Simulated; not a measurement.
# What other settings do to the phonons of YAs (model cell, started as wurtzite)

Which inputs matter for the phonons of YAs (model cell, started as wurtzite), and which break the run?

Method: DFT PBEsol, scalar-relativistic, plane waves, PAW; PAW set soft_1.

The structure was built from a prototype and need not be the compound's stable phase.

## (1) Starting point

Symmetry: P6_3/mmc, No. 194, hexagonal system. The conventional cell has a = 4.873 Å, b = 4.873 Å, c = 5.685 Å, α = 90.00°, β = 90.00°, γ = 120.00°. Nearest to Y lie 5 As at 2.81 to 2.84 Å. Nearest to As lie 5 Y at 2.81 to 2.84 Å. Farther neighbours are not listed.

Structure file:

```
Y As
1.0
     4.87294    0.00000    0.00000
    -2.43647    4.22009    0.00000
     0.00000    0.00000    5.68527
Y As
2 2
Direct
  0.33333 0.66667 0.93750
  0.66667 0.33333 0.43750
  0.33333 0.66667 0.43750
  0.66667 0.33333 0.93750
```

## (2) Zone-centre response

The cell comes from relaxations at this level that are not shown. The zone centre comes first: it holds the modes that light can see, as far as symmetry allows. No field response is asked, since the mesh shows no gap.

input.yaml reads:

```yaml
crystal:
  lattice:
    - [4.872940627, 3.1064e-06, 0.0]
    - [-2.4364730038, 4.2200888209, 0.0]
    - [0.0, 0.0, 5.6852706394]
  atoms:
    - { symbol: "Y", position: [0.3333333333, 0.6666666667, -0.0625] }
    - { symbol: "Y", position: [0.6666666667, 0.3333333333, 0.4375] }
    - { symbol: As, position: [0.3333333333, 0.6666666667, 0.4375] }
    - { symbol: As, position: [0.6666666667, 0.3333333333, 0.9375] }
kpoints:
  mp_grid: { grid: [12, 12, 8] }
hamiltonian:
  xc: pbesol
  pseudopotentials: { kind: paw, paw: { folder: soft_1 }, xc_functional: pbe }
scf:
  occupations: { method: methfessel_paxton, width: 0.2 }
output:
  eigenvalues: true
phonons:
  method: dfpt
```

Run with:

```bash
$ dft run input.yaml --threads 4 --pin off --max-ram 10240MiB --backend cpu --events-out ev --progress --plain --runs-dir out
```

Numbers of over 12 decimals in the logs are rounded to 6 here.

Output:

```text
Engine: dft, aarch64-unknown-linux-gnu
Pseudopotentials: kind: paw
Pseudopotential: Y, paw, valence charge 11, recommended cutoff 420 eV (normal), soft_1/Y.paw
Pseudopotential: As, paw, valence charge 15, recommended cutoff 420 eV (normal), soft_1/As.paw
Functional definition: PBEsol
  exchange = pbesol_x
  correlation = pbesol_c
Crystal: 4 atoms, lattice volume = 116.913 Å³
Basis set: ecut = 420 eV, 2293 PW (Γ), exchange–correlation on 72×72×80 points (8 copies of the dense FFT grid, shifted against one another)
Bands: 32, of which v1, the nominal top of the filled ones, is band 26 counted from 1 (25 counted from 0)
Symmetry: 24 space group operations
k-points: 320 of 1152 (irreducible under 2 space group operations, time reversal used)
Non-local potential: Y, projectors of the file, l = 0: 3, l = 1: 2, l = 2: 2, l = 3: 1
Non-local potential: As, projectors of the file, l = 0: 2, l = 1: 2, l = 2: 3, l = 3: 1
PAW form: soft (Blöchl's): semilocal exchange-correlation on the pseudo side does not see the compensation charge
PAW frozen core: Y, regenerated for the run's functional, and the local potential with it (the file was generated under x = pbe(κ = 0.804, μ = 0.219515), c = pbe(β = 0.066725))
PAW frozen core: As, regenerated for the run's functional, and the local potential with it (the file was generated under x = pbe(κ = 0.804, μ = 0.219515), c = pbe(β = 0.066725))
PAW one-centre angular grid: Y, 590 points (default); XC on 64 Gauss nodes
PAW one-centre angular grid: As, 590 points (default); XC on 64 Gauss nodes
Initial density: superposition of atomic densities (chi_scale 0.1, normalization cell, long waves kept (reshape's long-wave potential 0.00 eV rms))
Initial wavefunctions: pseudopotential atomic-orbital guess
Functional: x = pbesol(κ = 0.804, μ = 0.123457), c = pbesol(β = 0.046)
SCF iter   1: F=—  HF=-17221.996657 eV  |F-HF|=—  |Δ(HF+E_count)|=         —  Δρ=3.51e-2  dr2=1.59e0  ethr=3.10e-3  ⟨swp⟩=5.2  Hψ=37323  notcnv=0
preconditioner: auto → Kerker (q_TF=auto, 2.384 Å⁻¹)  [metal: Δε(μ)=0.116 eV  Ē_g=6.499 eV  σ=0.200 eV  W_gap=0.42  n_scr=22 (ndim 8)  ℏωp=13.7 eV  f_vac=0.004  D(μ)=0.21/eV (n_scr^D=0)]
SCF iter   2: F=—  HF=-17221.687281 eV  |F-HF|=—  |Δ(HF+E_count)|=   3.09e-1  S|Δr|=    0.00e0  Δρ=2.11e-2  dr2=7.10e-1  ethr=3.05e-3  ⟨swp⟩=2.0  Hψ=14289  notcnv=0  defer=378
SCF iter   3: F=—  HF=-17221.508616 eV  |F-HF|=—  |Δ(HF+E_count)|=   1.79e-1  S|Δr|=    0.00e0  Δρ=5.51e-3  dr2=1.04e-1  ethr=1.36e-3  ⟨swp⟩=2.9  Hψ=19101  notcnv=0  defer=378
SCF iter   4: F=—  HF=-17221.471463 eV  |F-HF|=—  |Δ(HF+E_count)|=   3.72e-2  S|Δr|=    0.00e0  Δρ=3.65e-3  dr2=4.33e-2  ethr=2.00e-4  ⟨swp⟩=2.0  Hψ=17096  notcnv=0  defer=378
SCF iter   5: F=—  HF=-17221.465286 eV  |F-HF|=—  |Δ(HF+E_count)|=   6.18e-3  S|Δr|=    0.00e0  Δρ=1.48e-3  dr2=5.95e-3  ethr=8.34e-5  ⟨swp⟩=2.0  Hψ=11903  notcnv=0  defer=378
SCF iter   6: F=—  HF=-17221.466667 eV  |F-HF|=—  |Δ(HF+E_count)|=   1.38e-3  S|Δr|=    0.00e0  Δρ=4.01e-4  dr2=2.62e-4  ethr=1.15e-5  ⟨swp⟩=2.4  Hψ=13847  notcnv=0  defer=378
SCF iter   7: F=—  HF=-17221.466972 eV  |F-HF|=—  |Δ(HF+E_count)|=   3.05e-4  S|Δr|=    0.00e0  Δρ=7.42e-5  dr2=6.91e-6  ethr=5.04e-7  ⟨swp⟩=2.9  Hψ=17249  notcnv=0  defer=378
SCF iter   8: F=—  HF=-17221.466990 eV  |F-HF|=—  |Δ(HF+E_count)|=   1.85e-5  S|Δr|=    0.00e0  Δρ=1.61e-5  dr2=2.30e-7  ethr=1.33e-8  ⟨swp⟩=2.0  Hψ=12233  notcnv=0  defer=378
SCF iter   9: F=—  HF=-17221.466991 eV  |F-HF|=—  |Δ(HF+E_count)|=   2.65e-7  S|Δr|=    0.00e0  Δρ=2.50e-6  dr2=7.14e-9  ethr=4.43e-10  ⟨swp⟩=2.0  Hψ=17934  notcnv=0  defer=380
SCF iter  10: F=—  HF=-17221.466991 eV  |F-HF|=—  |Δ(HF+E_count)|=   1.02e-8  S|Δr|=    0.00e0  Δρ=5.19e-7  dr2=3.50e-10  ethr=1.37e-11  ⟨swp⟩=2.0  Hψ=17544  notcnv=0  defer=380
SCF iter  11: F=—  HF=-17221.466991 eV  |F-HF|=—  |Δ(HF+E_count)|=  6.69e-10  S|Δr|=    0.00e0  Δρ=1.54e-7  dr2=3.33e-11  ethr=1.00e-12  ⟨swp⟩=2.0  Hψ=17511  notcnv=0  defer=380
SCF iter  12: F=-17221.466991 eV  HF=-17221.466991 eV  |F-HF|=0.00e0  |Δ(HF+E_count)|=  6.55e-11  S|Δr|=    0.00e0  Δρ=4.80e-8  dr2=3.47e-12  ethr=1.00e-12  ⟨swp⟩=11.9  Hψ=52858  notcnv=0
SCF 1 converged in 12 iterations: F = -17221.466991 eV  dr2 = 3.47e-12
  greatest PAW one-centre occupation: 0.999 electrons in one spin orbital (limit 2), on the As atom at site 3 (counted from 0), in its partial waves of l = 2
DFPT response loops at Γ: preconditioner auto → Kerker (q_TF=auto, 2.384 Å⁻¹) (partly filled bands, converged f_vac=0.084); β = 1.00, the filter's whole step (`scf.mixing.beta` (0.50) is not read by the response loops under this deck's `scf.mixing.preconditioner`; to damp them name `kerker` or `kerker_dos`, under which they read `scf.mixing.beta`, and type it under 1.00, their step now; both keys bind the ground state too); Broyden in place of MSR1
SCF converged after 12 iterations
Stability not checked: this state was not tested for a lower state beside it, because cold or Methfessel-Paxton smearing, or corrected tetrahedra, fill the levels in a way that the test cannot read (fill_not_monotonic; see scf.lower_state_search)
Free energy (F): -17221.466991 eV
Harris-Foulkes:  -17221.466991 eV  (|F-HF|=0.00e0)
Internal energy: -17221.467346 eV  (E = F + TS)
E sigma→0 (E₀):  -17221.467080 eV
Entropy (-TS):   0.000356 eV (0.089 meV/atom)
Fermi energy:    8.048929 eV
--- Per-component energies (eV) ---
  E_band       = -773.792596
  E_kinetic    = 830.488556
  E_local      = -6086.062005  (includes V_loc(G=0)·N_el)
  E_nonlocal   = -729.078320
  E_hartree    = 3037.837817
  E_xc         = -496.832228
  E_vxc        = -560.402885  (∫ρ·V_xc dr)
  E_paw        = -9469.207855  (= ΣΔE_a)
  E_vpaw       = -304.413566  (= ΣTr[D̂ρ^β])
  E_aug_tail   = 0.000029  (compensation charges beyond the density's cutoff)
  E_ewald      = -4310.843746
  E_core_change = 2.230407  (= ΣΔE_core)
  E_smearing   = 0.000356  (= −TS)
  E_closure    = -0.000000  (closes the sum)
  Σ components = -17221.466991   (vs F -17221.466991, Δ=0.00e0)
--- Band table (eV; the first three rows and the last of 320) ---
  k-point 0: bands = [... 22 lower, 5.8868, 6.1937, 6.1937, 8.5855, 9.1433, 9.1433, 9.5721, 10.9619, ... 2 higher]
  k-point 1: bands = [... 22 lower, 5.8672, 6.1337, 6.1337, 7.8738, 9.3180, 9.3180, 9.6561, 11.4821, ... 2 higher]
  k-point 2: bands = [... 22 lower, 5.8239, 6.0016, 6.0016, 6.7883, 9.7829, 9.7829, 9.8632, 11.6543, ... 2 higher]
  k-point 319: bands = [... 22 lower, 6.0282, 6.0282, 6.4602, 6.4602, 9.6062, 9.6062, 11.0259, 11.0259, ... 2 higher]
--- Phonons (Γ-DFPT): 4 representative perturbations + reference, on 320 of 1152 k-points (Σ response iterations 14) ---
  k mesh reduced under 2 symmetry operations, with k and −k counted as one. Each operation leaves every solved perturbation unchanged. A smaller set is not used because it would not reduce the number of displacements times k-points to solve
  ASR residual: 3.657e-5 → 0.000e0 eV/Å²; symmetrization residual: 1.487e-4 eV/Å²
  ASR residual per site (eV/Å²): 2.81e-5 2.81e-5 3.66e-5 3.66e-5
  Γ frequencies (cm⁻¹): 0.00 0.00 0.00 97.68 97.68 118.56 172.57 195.09 195.09 200.66 200.66 208.45
  non-analytic LO–TO correction: not included (Born effective charges unavailable; polar crystals: no LO–TO splitting at Γ)
```

It took 2.9 min on 4 threads of Arm Neoverse V1, shared host; peak memory 3.6 GiB.

The column dr2 measures how far the density is from self-consistency, as an energy; F and HF (Harris–Foulkes) agree once it is small.

This step gave:

```yaml
volume_per_atom: 29.23 Å³
gap_on_the_k_mesh: 0 eV
sum_rule_residual_before_enforcement: 3.66e-5 eV/Å²
point_group: 6/mmm
highest_optical_mode_at_the_zone_centre_no_lo_to_term: 208.4 cm⁻¹
lowest_optical_zone_centre_mode: 97.68 cm⁻¹
```

Patterns of degenerate modes are one choice out of their space. The modes at Γ (shares of kinetic energy by element, %):

| mode | frequency (cm⁻¹) | symmetry | Y % | As % |
| --- | --- | --- | --- | --- |
| 1 | 0.0 | acoustic | 54 | 46 |
| 2 | 0.0 | acoustic | 54 | 46 |
| 3 | 0.0 | acoustic | 54 | 46 |
| 4 | 97.7 | E2g | 53 | 47 |
| 5 | 97.7 | E2g | 53 | 47 |
| 6 | 118.6 | B1g | 56 | 44 |
| 7 | 172.6 | A2u | 46 | 54 |
| 8 | 195.1 | E2g | 47 | 53 |
| 9 | 195.1 | E2g | 47 | 53 |
| 10 | 200.7 | E1u | 46 | 54 |
| 11 | 200.7 | E1u | 46 | 54 |
| 12 | 208.4 | B1g | 44 | 56 |

Displacements in mode 5 (97.7 cm⁻¹), the largest set to 1:
```
Y1   0.98  0.00  0.00
Y2  -0.98  0.00  0.00
As3 -1.00  0.00  0.00
As4  1.00  0.00  0.00
```

Displacements in mode 12 (208.4 cm⁻¹), the largest set to 1:
```
Y1   0.00  0.00 -0.81
Y2   0.00  0.00  0.81
As3  0.00  0.00  1.00
As4  0.00  0.00 -1.00
```

Before it was imposed, the acoustic sum rule was missed by 3.7e-5 eV/Å². Small misses are needed for a sound result but don't prove that mesh and cutoff are converged. The lowest optical mode is real, 97.7 cm⁻¹.

## (3) The dispersion

Stability and thermal properties need the whole zone. Linear response on a 2×2×2 q mesh gives force constants as far as a supercell of that size would.

input.yaml: that of step 2 with these lines changed.

```diff
@@ -21 +21,9 @@
   method: dfpt
+  qmesh: [2, 2, 2]
+  temperatures: { t_max: 1000, t_step: 50 }
+  qpath:
+    path:
+      - [[0.0, 0.0, 0.0], [0.5, 0.0, 0.0], [0.33333333, 0.33333333, 0.0], [0.0, 0.0, 0.0], [0.0, 0.0, 0.5], [0.5, 0.0, 0.5], [0.33333333, 0.33333333, 0.5], [0.0, 0.0, 0.5]]
+      - [[0.5, 0.0, 0.5], [0.5, 0.0, 0.0]]
+      - [[0.33333333, 0.33333333, 0.5], [0.33333333, 0.33333333, 0.0]]
+    npoints: 10
```

Output:

```text
Warning: phonons: the dynamical matrix that this run interpolates holds no multipole term above the dipole-dipole one, and a site of this crystal is no centre of inversion, so its interpolated transverse optical and acoustic branches and sound speeds can stay off near Gamma, and the density of states and the thermodynamics with them. What a run solves at a wave vector of phonons.qpoints, Gamma apart, where the deck admits one, is free of this, and under fd what a larger phonons.supercell samples
[...]
Crystal: 4 atoms, lattice volume = 116.913 Å³
Basis set: ecut = 420 eV, 2293 PW (Γ), exchange–correlation on 72×72×80 points (8 copies of the dense FFT grid, shifted against one another)
Bands: 32, of which v1, the nominal top of the filled ones, is band 26 counted from 1 (25 counted from 0)
Symmetry: 24 space group operations
k-points: 95 of 1152
[...]
SCF iter   1: F=—  HF=-17221.996853 eV  |F-HF|=—  |Δ(HF+E_count)|=         —  Δρ=3.52e-2  dr2=1.59e0  ethr=3.10e-3  ⟨swp⟩=5.2  Hψ=11204  notcnv=0
[...]
SCF iter  12: F=-17221.466991 eV  HF=-17221.466991 eV  |F-HF|=7.28e-12  |Δ(HF+E_count)|=  6.18e-11  S|Δr|=    0.00e0  Δρ=4.56e-8  dr2=3.13e-12  ethr=1.00e-12  ⟨swp⟩=11.6  Hψ=15493  notcnv=0
SCF 1 converged in 12 iterations: F = -17221.466991 eV  dr2 = 3.13e-12
[...]
iter 1 solved again at ethr=1.66e-8 eV; its pass at ethr=3.10e-3 eV (dr2=8.64e-6 eV) is discarded
SCF iter   1: F=—  HF=-17221.466991 eV  |F-HF|=—  |Δ(HF+E_count)|=         —  Δρ=9.94e-8  dr2=1.23e-11  ethr=1.66e-8  ⟨swp⟩=4.2  Hψ=21801  notcnv=0
eigensolver tolerance schedule: the retry pair's looser diagonalisation over-reported the residual by 700158.31 of it (diagonalisation noise at an unbounded share of the residual, at the tolerance the schedule requests for it); recorded, not acted on — ethr = c·dr2/N_el stays at c = 1.0e-1
[...]
SCF iter   2: F=—  HF=-17221.466991 eV  |F-HF|=—  |Δ(HF+E_count)|=   1.63e-7  S|Δr|=    0.00e0  Δρ=5.61e-8  dr2=4.06e-12  ethr=1.00e-12  ⟨swp⟩=3.2  Hψ=12630  notcnv=0
SCF iter   3: F=-17221.466991 eV  HF=-17221.466991 eV  |F-HF|=7.28e-12  |Δ(HF+E_count)|=    0.00e0  S|Δr|=    0.00e0  Δρ=3.84e-8  dr2=1.83e-12  ethr=1.00e-12  ⟨swp⟩=1.7  Hψ=6946  notcnv=0
SCF 2 converged in 3 iterations: F = -17221.466991 eV  dr2 = 1.83e-12
phonons: the bands overlap, so this run is a metal and interpolates without the dipole-dipole term. If the crystal is really an insulator or semiconductor, its LO-TO splitting is missing
NSCF: frozen V_eff on 95 k-points
[...]
DFPT response loops at q = (0, 0, 0) (fractional): preconditioner auto → Kerker (q_TF=auto, 2.384 Å⁻¹) (partly filled bands, converged f_vac=0.084); β = 1.00, the filter's whole step (`scf.mixing.beta` (0.50) is not read by the response loops under this deck's `scf.mixing.preconditioner`; to damp them name `kerker` or `kerker_dos`, under which they read `scf.mixing.beta`, and type it under 1.00, their step now; both keys bind the ground state too); Broyden in place of MSR1
[...]
SCF converged after 12 iterations
[...]
Free energy (F): -17221.466991 eV
[...]
Internal energy: -17221.467346 eV  (E = F + TS)
E sigma→0 (E₀):  -17221.467080 eV
Entropy (-TS):   0.000356 eV (0.089 meV/atom)
Fermi energy:    8.048929 eV
[...]
--- Band table (eV; the first three rows and the last of 95) ---
  k-point 0: bands = [... 22 lower, 5.8868, 6.1937, 6.1937, 8.5855, 9.1433, 9.1433, 9.5721, 10.9619, ... 2 higher]
  k-point 1: bands = [... 22 lower, 5.8672, 6.1337, 6.1337, 7.8738, 9.3180, 9.3180, 9.6561, 11.4821, ... 2 higher]
  k-point 2: bands = [... 22 lower, 5.8239, 6.0016, 6.0016, 6.7883, 9.7829, 9.7829, 9.8632, 11.6543, ... 2 higher]
  k-point 94: bands = [... 22 lower, 5.9691, 5.9691, 6.5271, 6.5271, 9.3567, 9.3567, 11.2805, 11.2805, ... 2 higher]
--- Phonons (Γ-DFPT): 4 representative perturbations + reference (Σ response iterations 13) ---
  ASR residual: 2.097e-5 → 0.000e0 eV/Å²; symmetrization residual: 9.185e-6 eV/Å²
  ASR residual per site (eV/Å²): 1.42e-5 1.42e-5 2.10e-5 2.10e-5
[...]
--- Phonons (arbitrary-q DFPT): 4 irreducible q on the 2×2×2 mesh ---
  q = [0.0000, 0.0000, 0.0000] (star 1, of the zone-centre solve; hermiticity 2.72e-6, symmetrization 2.49e-7): -0.00 0.00 0.00 97.68 97.68 118.56 172.57 195.09 195.09 200.66 200.66 208.45
  q = [0.0000, 0.0000, -0.5000] (star 1, 4 solved perturbations in 930 linear systems a pass and spin channel, the states on 370 of 1152 k-point pairs; hermiticity 2.00e-6, symmetrization 2.77e-6): 66.14 66.14 66.14 66.14 154.74 154.74 198.35 198.35 198.35 198.35 200.20 200.20
[...]
sum rule: each row above includes the acoustic sum rule's correction from the zone centre's row sums; it moved no ω² by more than (0.28 cm⁻¹)²
  mesh force constants: q→R imaginary residual 2.98e-17; ASR residual 2.097e-5 → 0.000e0 eV/Å²; symmetrization residual 5.329e-15 eV/Å²
  interpolated dispersion: 93 rows × 12 modes
  density of states and harmonic sums: on the 16×16×12 q-mesh, interpolated from the force constants of a 2×2×2 supercell (no non-analytic term)
  largest difference from the sums on the solved wave vectors: F 6.97e-2 eV, S 1.02e-4 and C_V 3.22e-5 eV/K
  zero-point energy: 0.111364 eV/cell   skipped modes (ω ≤ 0): 3   left out of the sums: 8.14e-5 of the cell's modes: C_V's classical limit lies that fraction below 3 k_B per atom; for a crystal, a wire or a layer, F and S can be off by more, and a phonons.interpolated_qmesh denser along its periods is the remedy for the sampling
```

Run time: 10 min. Hardware: 4 threads; peak memory 3.1 GiB.

This step gave:

```yaml
sum_rule_residual_before_enforcement: 2.10e-5 eV/Å²
lowest_frequency_on_the_path: 0 cm⁻¹
highest_frequency_on_the_path_or_at_a_solved_wavevector: 213.5 cm⁻¹
mean_frequency: 149.7 cm⁻¹
debye_temperature_second_moment: 295 K
logarithmic_mean_frequency: 136.2 cm⁻¹
lowest_mode_on_the_q_mesh_acoustic_modes_at_gamma_apart: 18.47 cm⁻¹
zero_point_energy_per_atom: 27.84 meV
heat_capacity_at_300_k: 23.78 J/(mol atoms K)
vibrational_entropy_at_300_k: 36.16 J/(mol atoms K)
```

Frequencies (cm⁻¹) solved at each irreducible wavevector; negative means imaginary. Frequencies by wavevector, by row:

| q in reciprocal lattice units | star | mode 1 | mode 2 | mode 3 | mode 4 | mode 10 | mode 11 | mode 12 |
| --- | --- | --- | --- | --- | --- | --- | --- | --- |
| 0 0 0 | 1 | 0 | 0 | 0 | 97.7 | 200.7 | 200.7 | 208.4 |
| 0 0 -0.5 | 1 | 66.1 | 66.1 | 66.1 | 66.1 | 198.3 | 200.2 | 200.2 |
| 0 -0.5 0 | 3 | 18.5 | 74.1 | 100.4 | 103.8 | 198.1 | 203.8 | 204.6 |
| 0 -0.5 -0.5 | 3 | 74.7 | 74.7 | 130.6 | 130.6 | 195.3 | 205.2 | 205.2 |

Symmetry leaves 4 wavevectors to solve. The lowest mode among them, the acoustic zeros apart, lies at q = (0, -0.5, 0) and is real, 18.5 cm⁻¹.

## (4) Test: finite displacements in a 5×5×3 supercell

The change under test: finite displacements in a 5×5×3 supercell. Against the base run the input also has a cap on SCF iterations.

This step: DFT PBEsol, scalar-relativistic, plane waves, PAW.

input.yaml: that of step 3 with these lines changed.

```diff
@@ -17,2 +17,3 @@
   occupations: { method: methfessel_paxton, width: 0.2 }
+  max_iter: 100
 output:
@@ -20,4 +21,4 @@
 phonons:
-  method: dfpt
-  qmesh: [2, 2, 2]
+  method: fd
+  supercell: [5, 5, 3]
   temperatures: { t_max: 1000, t_step: 50 }
```

Output:

```text
Error: 3 input errors — fix all and re-run
  1. invalid value for `phonons.supercell`: axis 0: the count 5 must divide kpoints.mp_grid.grid dimension 12 — the displaced supercells solve the k-mesh folded onto them, whose points must be the deck's own; the next dimension that the batch's repeats divide is 15
  2. invalid value for `phonons.supercell`: axis 1: the count 5 must divide kpoints.mp_grid.grid dimension 12 — the displaced supercells solve the k-mesh folded onto them, whose points must be the deck's own; the next dimension that the batch's repeats divide is 15
  3. invalid value for `phonons.supercell`: axis 2: the count 3 must divide kpoints.mp_grid.grid dimension 8 — the displaced supercells solve the k-mesh folded onto them, whose points must be the deck's own; the next dimension that the batch's repeats divide is 9
```

Wall time 0.03 s (4 threads); peak memory 0.032 GiB.

The input was rejected at the start.

The program's message: “Error: 3 input errors — fix all and re-run
  1. invalid value for `phonons.supercell`: axis 0: the count 5 must divide kpoints.mp_grid.grid dimension 12 — the displaced supercells solve the k-mesh fol …”

The fault put into the input: a supercell that doesn't divide the k mesh.

[end of part 1 of 2]

[Logs are printed without paths, hosts, clocks, repeated set-up lines and the standing remarks that a program may print on its own settings, such as how far it seeks lower states.]

[Hosts, paths, dates, database ids (printed as entryN), source tags and the programs' standing remarks are cut or masked in the printed files.]
